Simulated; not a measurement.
**K on Au(100): change of the work function**

Aim: the work function of Au(100) at several coverages of K (hollow site), and the dipole that each adsorbate carries.

Method: plane-wave DFT, PBE, built-in PAW.

### 1. The starting structure

The cell holds 4 atoms: 4 Au. Cell: a = 2.885 Å, b = 2.885 Å, c = 24.120 Å, α = 90.0°, β = 90.0°, γ = 90.0°. Vacuum lies along c.

### 2. The clean slab

The bare slab comes first, as the zero from which every change is counted. The two lowest layers are held at bulk places and the upper ones relax. The dipole correction removes the false field that a one-sided slab makes across the periodic vacuum, so each face gets a flat vacuum level of its own.

input.yaml reads:

```yaml
crystal:
  lattice:
    - [2.8849956672, 0.0, 0.0]
    - [0.0, 2.8849956672, 0.0]
    - [0.0, 0.0, 24.12]
  atoms:
    - { symbol: Au, position: [0.5, 0.5, 0.3731343284] }
    - { symbol: Au, position: [0.0, 0.0, 0.4577114428] }
    - { symbol: Au, position: [0.5, 0.5, 0.5422885572] }
    - { symbol: Au, position: [0.0, 0.0, 0.6268656716] }
kpoints:
  mp_grid: { grid: [10, 10, 1] }
hamiltonian:
  xc: pbe
scf:
  occupations: { method: fermi_dirac, width: 0.1 }
  convergence: { dr2_threshold: 1.0e-08 }
efield:
  axis: 3
  dipole_correction: true
  ramp_position: 0.97
  ramp_width: 0.06
relax:
  f_tol: 0.02
  max_steps: 60
  constraints: [{ sites: [0, 1] }]
output:
  write_potential: true
  write_density: true
  volumetric_format: npy
```

Command:

```sh
$ dft run input.yaml --threads 4 --pin off --max-ram 12288MiB --backend cpu --events-out ev --progress --plain --runs-dir out
```

Numbers of over 12 decimals in the logs are rounded to 6 here.

Output:

```text
Engine: dft, aarch64-unknown-linux-gnu
Pseudopotentials: kind: paw
Pseudopotential: Au, paw, valence charge 19, recommended cutoff 420 eV (normal), Au.paw
Functional definition: PBE
  parameter kappa = 0.804
  parameter beta = 0.066725
  exchange = pbe_x(kappa = kappa, mu = beta*pi^2/3)
  correlation = pbe_c(beta = beta)
Crystal: 4 atoms, lattice volume = 200.756 Å³
Basis set: ecut = 420 eV, 3901 PW (Γ), exchange–correlation on 40×40×324 points (8 copies of the dense FFT grid, shifted against one another)
Bands: 46, of which v1, the nominal top of the filled ones, is band 38 counted from 1 (37 counted from 0)
Symmetry: 8 space group operations
k-points: 21 of 100
Non-local potential: Au, projectors of the file, l = 0: 3, l = 1: 2, l = 2: 2, l = 3: 1
PAW form: soft (Blöchl's): semilocal exchange-correlation on the pseudo side does not see the compensation charge
PAW one-centre angular grid: Au, 590 points (default); XC on 64 Gauss nodes
Initial density: superposition of atomic densities (neutral atoms: chi_scale 0, normalization atom), corrected by the library's trained network
Initial wavefunctions: pseudopotential atomic-orbital guess
Functional: x = pbe(κ = 0.804, μ = 0.219515), c = pbe(β = 0.066725)
SCF iter   1: F=—  HF=-52596.391833 eV  |F-HF|=—  |Δ(HF+E_count)|=         —  Δρ=3.01e-3  dr2=2.11e-1  ethr=1.77e-3  p=0.000 e·Å  D=2.95e-13 V/Å  ΔV_dip=-0.00 eV  dr2_dipole=3.71e-8  V_vac-E_F(+/−)=4.70/4.70 eV  ⟨swp⟩=8.4  Hψ=4287  notcnv=0  defer=5
efield: sawtooth ramp at fractional position 0.9700 (set: `efield.ramp_position`, or a place that a band, a saddle search or an elastic batch's reference lends), width 0.0600; the density the first Hamiltonian is built on has a dipole p = 0.000 e·Å; the dipole correction subtracts the counter field D = 2.95e-13 V/Å, which shifts the + side's vacuum level by -0.00 eV against the − side's; the planar-averaged density in the ramp window peaks in size at 5.1e-6 e/Å³
preconditioner: auto → LDOS  [metal: Δε(μ)=0.207 eV  Ē_g=8.805 eV  σ=0.100 eV  W_gap=0.47  n_scr=44 (ndim 8)  ℏωp=17.4 eV  f_vac=0.605  D(μ)=1.37/eV (n_scr^D=8)  β→1.0]
SCF iter   2: F=—  HF=-52596.386546 eV  |F-HF|=—  |Δ(HF+E_count)|=   5.29e-3  Δρ=2.09e-3  dr2=3.57e-2  ethr=2.78e-4  p=-0.000 e·Å  D=-1.45e-5 V/Å  ΔV_dip=0.00 eV  dr2_dipole=5.88e-8  V_vac-E_F(+/−)=5.09/5.09 eV  ⟨swp⟩=2.2  Hψ=1577  notcnv=0  defer=32
SCF iter   3: F=—  HF=-52596.382408 eV  |F-HF|=—  |Δ(HF+E_count)|=   4.14e-3  Δρ=5.81e-4  dr2=1.22e-3  ethr=4.69e-5  p=-0.000 e·Å  D=-6.77e-6 V/Å  ΔV_dip=0.00 eV  dr2_dipole=5.94e-9  V_vac-E_F(+/−)=5.01/5.01 eV  ⟨swp⟩=2.0  Hψ=1391  notcnv=0  defer=32
SCF iter   4: F=—  HF=-52596.382339 eV  |F-HF|=—  |Δ(HF+E_count)|=   6.92e-5  Δρ=1.90e-4  dr2=1.25e-4  ethr=1.61e-6  p=-0.000 e·Å  D=-3.69e-6 V/Å  ΔV_dip=0.00 eV  dr2_dipole=1.11e-9  V_vac-E_F(+/−)=5.03/5.03 eV  ⟨swp⟩=3.0  Hψ=1942  notcnv=0  defer=32
SCF iter   5: F=—  HF=-52596.382329 eV  |F-HF|=—  |Δ(HF+E_count)|=   9.88e-6  Δρ=4.07e-5  dr2=4.53e-6  ethr=1.65e-7  p=-0.000 e·Å  D=-1.01e-6 V/Å  ΔV_dip=0.00 eV  dr2_dipole=3.23e-10  V_vac-E_F(+/−)=5.03/5.03 eV  ⟨swp⟩=2.1  Hψ=1444  notcnv=0  defer=32
SCF iter   6: F=—  HF=-52596.382319 eV  |F-HF|=—  |Δ(HF+E_count)|=   1.03e-5  Δρ=1.72e-5  dr2=8.50e-7  ethr=5.96e-9  p=-0.000 e·Å  D=-2.74e-7 V/Å  ΔV_dip=0.00 eV  dr2_dipole=7.27e-11  V_vac-E_F(+/−)=5.04/5.04 eV  ⟨swp⟩=3.2  Hψ=1970  notcnv=0  defer=30
SCF iter   7: F=—  HF=-52596.382319 eV  |F-HF|=—  |Δ(HF+E_count)|=   1.41e-7  Δρ=4.93e-6  dr2=3.68e-8  ethr=1.12e-9  p=-0.000 e·Å  D=-7.11e-9 V/Å  ΔV_dip=0.00 eV  dr2_dipole=9.13e-12  V_vac-E_F(+/−)=5.04/5.04 eV  ⟨swp⟩=2.0  Hψ=1396  notcnv=0  defer=30
SCF iter   8: F=-52596.382319 eV  HF=-52596.382319 eV  |F-HF|=1.82e-8  |Δ(HF+E_count)|=   6.31e-8  Δρ=1.29e-6  dr2=4.11e-9  ethr=1.32e-11  p=0.000 e·Å  D=6.15e-8 V/Å  ΔV_dip=-0.00 eV  dr2_dipole=1.74e-13  V_vac-E_F(+/−)=5.04/5.04 eV  ⟨swp⟩=10.1  Hψ=6765  notcnv=0
SCF 1 converged in 8 iterations: F = -52596.382319 eV  dr2 = 4.11e-9
  greatest PAW one-centre occupation: 1.000 electrons in one spin orbital (limit 2), on the Au atom at site 2 (counted from 0), in its partial waves of l = 0
relax step   1: F+E_penalty+E_count = -52596.38231929 eV  Δ(F+E_penalty+E_count) = +0.000e0 eV  max|allowed force component| = 3.398e-1 eV/Å  Δτ_max = 0.0000 Å  (8 SCF iters, accepted)
Initial density: handed on by an earlier stage of this run
Initial wavefunctions: those handed on with the density
iter 1 solved again at ethr=8.47e-5 eV; its pass at ethr=3.10e-3 eV (dr2=6.44e-2 eV) is discarded
SCF iter   1: F=—  HF=-52596.435965 eV  |F-HF|=—  |Δ(HF+E_count)|=         —  Δρ=5.45e-3  dr2=6.17e-2  ethr=8.47e-5  p=0.000 e·Å  D=2.48e-6 V/Å  ΔV_dip=-0.00 eV  dr2_dipole=3.62e-4  V_vac-E_F(+/−)=5.06/5.06 eV  ⟨swp⟩=1.9  Hψ=4163  notcnv=0  defer=29
efield: sawtooth ramp at fractional position 0.9700 (set: `efield.ramp_position`, or a place that a band, a saddle search or an elastic batch's reference lends), width 0.0600; the density the first Hamiltonian is built on has a dipole p = 0.000 e·Å; the dipole correction subtracts the counter field D = 2.48e-6 V/Å, which shifts the + side's vacuum level by -0.00 eV against the − side's; the planar-averaged density in the ramp window peaks in size at 7.0e-6 e/Å³
preconditioner: auto → LDOS  [metal: Δε(μ)=0.121 eV  Ē_g=8.793 eV  σ=0.100 eV  W_gap=0.29  n_scr=44 (ndim 8)  ℏωp=17.4 eV  f_vac=0.598  D(μ)=1.50/eV (n_scr^D=8)  β→1.0]
SCF iter   2: F=—  HF=-52596.437868 eV  |F-HF|=—  |Δ(HF+E_count)|=   1.90e-3  Δρ=3.97e-3  dr2=8.39e-2  ethr=8.12e-5  p=0.005 e·Å  D=4.64e-3 V/Å  ΔV_dip=-0.11 eV  dr2_dipole=1.00e-2  V_vac-E_F(+/−)=4.93/5.04 eV  ⟨swp⟩=2.1  Hψ=1696  notcnv=0  defer=29
SCF iter   3: F=—  HF=-52596.420283 eV  |F-HF|=—  |Δ(HF+E_count)|=   1.76e-2  Δρ=7.29e-4  dr2=2.04e-3  ethr=8.12e-5  p=-0.001 e·Å  D=-8.39e-4 V/Å  ΔV_dip=0.02 eV  dr2_dipole=3.80e-4  V_vac-E_F(+/−)=5.07/5.05 eV  ⟨swp⟩=2.0  Hψ=1587  notcnv=0  defer=29
SCF iter   4: F=—  HF=-52596.420175 eV  |F-HF|=—  |Δ(HF+E_count)|=   1.08e-4  Δρ=3.54e-4  dr2=5.55e-4  ethr=2.68e-6  p=-0.001 e·Å  D=-9.16e-4 V/Å  ΔV_dip=0.02 eV  dr2_dipole=7.86e-5  V_vac-E_F(+/−)=5.07/5.05 eV  ⟨swp⟩=2.4  Hψ=1633  notcnv=0  defer=29
SCF iter   5: F=—  HF=-52596.420064 eV  |F-HF|=—  |Δ(HF+E_count)|=   1.11e-4  Δρ=5.56e-5  dr2=1.68e-5  ethr=7.30e-7  p=-0.002 e·Å  D=-1.71e-3 V/Å  ΔV_dip=0.04 eV  dr2_dipole=2.58e-6  V_vac-E_F(+/−)=5.09/5.05 eV  ⟨swp⟩=2.0  Hψ=1445  notcnv=0  defer=29
SCF iter   6: F=—  HF=-52596.420032 eV  |F-HF|=—  |Δ(HF+E_count)|=   3.12e-5  Δρ=2.10e-5  dr2=1.29e-6  ethr=2.22e-8  p=-0.002 e·Å  D=-1.76e-3 V/Å  ΔV_dip=0.04 eV  dr2_dipole=3.39e-7  V_vac-E_F(+/−)=5.09/5.05 eV  ⟨swp⟩=3.1  Hψ=1714  notcnv=0  defer=29
SCF iter   7: F=—  HF=-52596.420033 eV  |F-HF|=—  |Δ(HF+E_count)|=   1.18e-6  Δρ=4.88e-6  dr2=3.69e-8  ethr=1.70e-9  p=-0.002 e·Å  D=-1.81e-3 V/Å  ΔV_dip=0.04 eV  dr2_dipole=2.46e-9  V_vac-E_F(+/−)=5.09/5.05 eV  ⟨swp⟩=2.0  Hψ=1400  notcnv=0  defer=32
SCF iter   8: F=-52596.420034 eV  HF=-52596.420034 eV  |F-HF|=9.87e-9  |Δ(HF+E_count)|=   8.70e-8  Δρ=1.41e-6  dr2=3.66e-9  ethr=1.32e-11  p=-0.002 e·Å  D=-1.82e-3 V/Å  ΔV_dip=0.04 eV  dr2_dipole=6.98e-11  V_vac-E_F(+/−)=5.09/5.05 eV  ⟨swp⟩=10.4  Hψ=6848  notcnv=0
SCF 2 converged in 8 iterations: F = -52596.420034 eV  dr2 = 3.66e-9
relax step   2: F+E_penalty+E_count = -52596.42003359 eV  Δ(F+E_penalty+E_count) = -3.771e-2 eV  max|allowed force component| = 3.102e-2 eV/Å  Δτ_max = 0.1954 Å  (8 SCF iters, accepted)
SCF iter   1: F=—  HF=-52596.420140 eV  |F-HF|=—  |Δ(HF+E_count)|=         —  Δρ=1.43e-4  dr2=6.86e-5  ethr=5.75e-7  p=-0.002 e·Å  D=-1.82e-3 V/Å  ΔV_dip=0.04 eV  dr2_dipole=9.22e-6  V_vac-E_F(+/−)=5.09/5.05 eV  ⟨swp⟩=3.0  Hψ=2210  notcnv=0  defer=30
efield: sawtooth ramp at fractional position 0.9700 (set: `efield.ramp_position`, or a place that a band, a saddle search or an elastic batch's reference lends), width 0.0600; the density the first Hamiltonian is built on has a dipole p = -0.002 e·Å; the dipole correction subtracts the counter field D = -1.82e-3 V/Å, which shifts the + side's vacuum level by +0.04 eV against the − side's; the planar-averaged density in the ramp window peaks in size at 6.2e-6 e/Å³
preconditioner: auto → LDOS  [metal: Δε(μ)=0.120 eV  Ē_g=8.793 eV  σ=0.100 eV  W_gap=0.29  n_scr=44 (ndim 8)  ℏωp=17.4 eV  f_vac=0.598  D(μ)=1.50/eV (n_scr^D=8)  β→1.0]
SCF iter   2: F=—  HF=-52596.420123 eV  |F-HF|=—  |Δ(HF+E_count)|=   1.72e-5  Δρ=9.97e-5  dr2=4.65e-5  ethr=9.03e-8  p=-0.002 e·Å  D=-1.98e-3 V/Å  ΔV_dip=0.05 eV  dr2_dipole=4.55e-6  V_vac-E_F(+/−)=5.09/5.05 eV  ⟨swp⟩=2.1  Hψ=1776  notcnv=0  defer=30
SCF iter   3: F=—  HF=-52596.420117 eV  |F-HF|=—  |Δ(HF+E_count)|=   6.23e-6  Δρ=2.15e-5  dr2=9.19e-7  ethr=6.12e-8  p=-0.002 e·Å  D=-1.88e-3 V/Å  ΔV_dip=0.05 eV  dr2_dipole=2.64e-9  V_vac-E_F(+/−)=5.09/5.05 eV  ⟨swp⟩=2.0  Hψ=1396  notcnv=0  defer=30
SCF iter   4: F=—  HF=-52596.420109 eV  |F-HF|=—  |Δ(HF+E_count)|=   7.56e-6  Δρ=5.58e-6  dr2=6.64e-8  ethr=1.21e-9  p=-0.002 e·Å  D=-1.89e-3 V/Å  ΔV_dip=0.05 eV  dr2_dipole=4.02e-10  V_vac-E_F(+/−)=5.09/5.05 eV  ⟨swp⟩=3.0  Hψ=1851  notcnv=0  defer=30
SCF iter   5: F=-52596.420109 eV  HF=-52596.420109 eV  |F-HF|=7.28e-12  |Δ(HF+E_count)|=   1.31e-8  Δρ=1.37e-6  dr2=6.29e-9  ethr=1.32e-11  p=-0.002 e·Å  D=-1.88e-3 V/Å  ΔV_dip=0.05 eV  dr2_dipole=5.85e-10  V_vac-E_F(+/−)=5.09/5.05 eV  ⟨swp⟩=10.0  Hψ=6687  notcnv=0
SCF 3 converged in 5 iterations: F = -52596.420109 eV  dr2 = 6.29e-9
relax step   3: F+E_penalty+E_count = -52596.42010929 eV  Δ(F+E_penalty+E_count) = -7.570e-5 eV  max|allowed force component| = 4.180e-3 eV/Å  Δτ_max = 0.0054 Å  (5 SCF iters, accepted)
NSCF: frozen V_eff on 21 k-points
the band table was solved once a step of the walk had ended and its energy, with any forces and stress, was formed, with the checks that follow a solve (5338 applications of the Hamiltonian). They found nothing against the state; the energy, forces and stress were not computed again (output.eigenvalues in the input reference)
WARN: The output density's exchange-correlation potential varies sharply where the density is thin. Do not read a vacuum level from v_tot or v_xc, or from such a field of the output density. On a cell that repeats whose density bears no net charge and no dipole along the vacuum's axis use v_es (v_loc + v_h of the components); under efield.dipole_correction with no amplitude use v_es + v_field, which holds any externa [...]
SCF converged after 5 iterations
Free energy (F): -52596.420109 eV
Harris-Foulkes:  -52596.420109 eV  (|F-HF|=7.28e-12)
Internal energy: -52596.372692 eV  (E = F + TS)
E sigma→0 (E₀):  -52596.396400 eV
Entropy (-TS):   -0.047418 eV (-11.854 meV/atom)
Fermi energy:    3.627991 eV
Dipole field:    D = -0.001852 V/Å  (p = -0.002054 e·Å, saw-weighted, corrected)
Work function:   Φ+ = 5.0905 eV   Φ− = 5.0459 eV
Levels:          The Fermi level and band energies are counted from a zero that moves with the ramp; work functions are not
--- Per-component energies (eV) ---
  E_band       = -2092.574933
  E_kinetic    = 2416.931505
  E_local      = -116227.909953  (includes V_loc(G=0)·N_el)
  E_nonlocal   = 297.917602
  E_hartree    = 56982.722230
  E_xc         = -909.295827
  E_vxc        = -1097.002378  (∫ρ·V_xc dr)
  E_paw        = -38827.751313  (= ΣΔE_a)
  E_vpaw       = -1447.957865  (= ΣTr[D̂ρ^β])
  E_aug_tail   = 0.005771  (compensation charges beyond the density's cutoff)
  E_efield     = 0.000002  (sawtooth field / dipole correction)
  E_vefield    = 0.010616  (∫n·V_field dr)
  E_ewald      = 43671.007291
  E_smearing   = -0.047418  (= −TS)
  E_closure    = -0.000000  (closes the sum)
  Σ components = -52596.420109   (vs F -52596.420109, Δ=0.00e0)
--- Forces (eV/Å), atoms counted from 1 ---
  atom   1  Au    -0.00000000     0.00000000    -0.33440998
  atom   2  Au     0.00000000     0.00000000     0.33592109
  atom   3  Au    -0.00000000    -0.00000000    -0.00418005
  atom   4  Au     0.00000000     0.00000000     0.00270843
  max |Σ_I F_I| component: 3.95e-5 eV/Å
--- Band table (eV; the first three rows and the last of 21) ---
  k-point 0: bands = [... 34 lower, 1.2703, 1.6682, 1.7591, 1.8259, 1.8259, 3.0709, 4.8215, 8.4417, ... 4 higher]
  k-point 1: bands = [... 34 lower, 1.4471, 1.5201, 1.6488, 1.6665, 1.8696, 3.4763, 5.3920, 8.5893, ... 4 higher]
  k-point 2: bands = [... 34 lower, 1.2997, 1.3405, 1.6430, 1.8266, 2.0000, 4.3013, 6.6246, 8.9317, ... 4 higher]
  k-point 20: bands = [... 34 lower, 2.4603, 2.5465, 5.9560, 5.9560, 8.1511, 8.1511, 8.8238, 8.8336, ... 4 higher]
--- Relaxed structure (3 steps of the walk, 3 accepted, 0 SCFs on fresh bases) ---
  F+E_penalty+E_count = -52596.42010929 eV   max|allowed force component| = 4.180e-3 eV/Å
  atoms:
    - { symbol: Au, position: [0.5, 0.5, 0.373134] }
    - { symbol: Au, position: [0.0, 0.0, 0.457711] }
    - { symbol: Au, position: [0.5, 0.5, 0.546806] }
    - { symbol: Au, position: [1.2975456701632398e-17, 0, 0.634854] }
```

The job ended after 14 s (4 threads of Arm Neoverse V1, shared host; peak memory 0.54 GiB).

Step by step:

| step | energy less that of the first step (eV) | largest force component (eV/Å) |
| --- | --- | --- |
| 1 | 0.0000 | 0.3398 |
| 2 | -0.0377 | 0.0310 |
| 3 | -0.0378 | 0.0042 |

The run keeps the 8 symmetry operations that it works with, so distortions that break them were not tested.

The atoms that moved most (Å):

| atom | dx | dy | dz | length |
| --- | --- | --- | --- | --- |
| Au4 | 0.000 | 0.000 | 0.193 | 0.193 |
| Au3 | 0.000 | 0.000 | 0.109 | 0.109 |

This step gave:

```yaml
energy_at_zero_smearing: -52596.3964 eV
work_function_upper_face: 5.091 eV
work_function_lower_face: 5.046 eV
dipole_along_the_normal: -0.002054 e·Å
step_between_the_vacuum_levels: 0.04467 eV
```

Running mean over 2.04 Å of the planar mean; the ramp of the sawtooth is left out. Table of electron's electrostatic potential energy less the Fermi level by z:

| z (Å) | electron's electrostatic potential energy less the Fermi level (eV) |
| --- | --- |
| 3 | 5.05 |
| 4 | 5.05 |
| 5 | 5.04 |
| 6 | 5.00 |
| 7 | 4.39 |
| 8 | -2.01 |
| 9 | -8.01 |
| 10 | -8.56 |
| 11 | -8.60 |
| 12 | -7.75 |
| 13 | -8.38 |
| 14 | -7.86 |
| 15 | -7.95 |
| 16 | -4.69 |
| 17 | 3.41 |
| 18 | 5.00 |
| 19 | 5.08 |
| 20 | 5.09 |
| 21 | 5.09 |

The relaxation took 3 steps and lowered the energy by 0.038 eV; the largest force on the free atoms ends at 0.0042 eV/Å.

The work function of the upper face is 5.09 eV.

(Part 1 of 5 ends here.)

[Logs are printed without paths, hosts, clocks, repeated set-up lines and the standing remarks that a program may print on its own settings, such as how far it seeks lower states.]

[Hosts, paths, dates, database ids (printed as entryN), source tags and the programs' standing remarks are cut or masked in the printed files.]

[Maps of the electrostatic potential energy from the program leave out the sawtooth potential of an applied field or a dipole correction, so their vacuum need not be flat; planar profiles and work functions include it.]
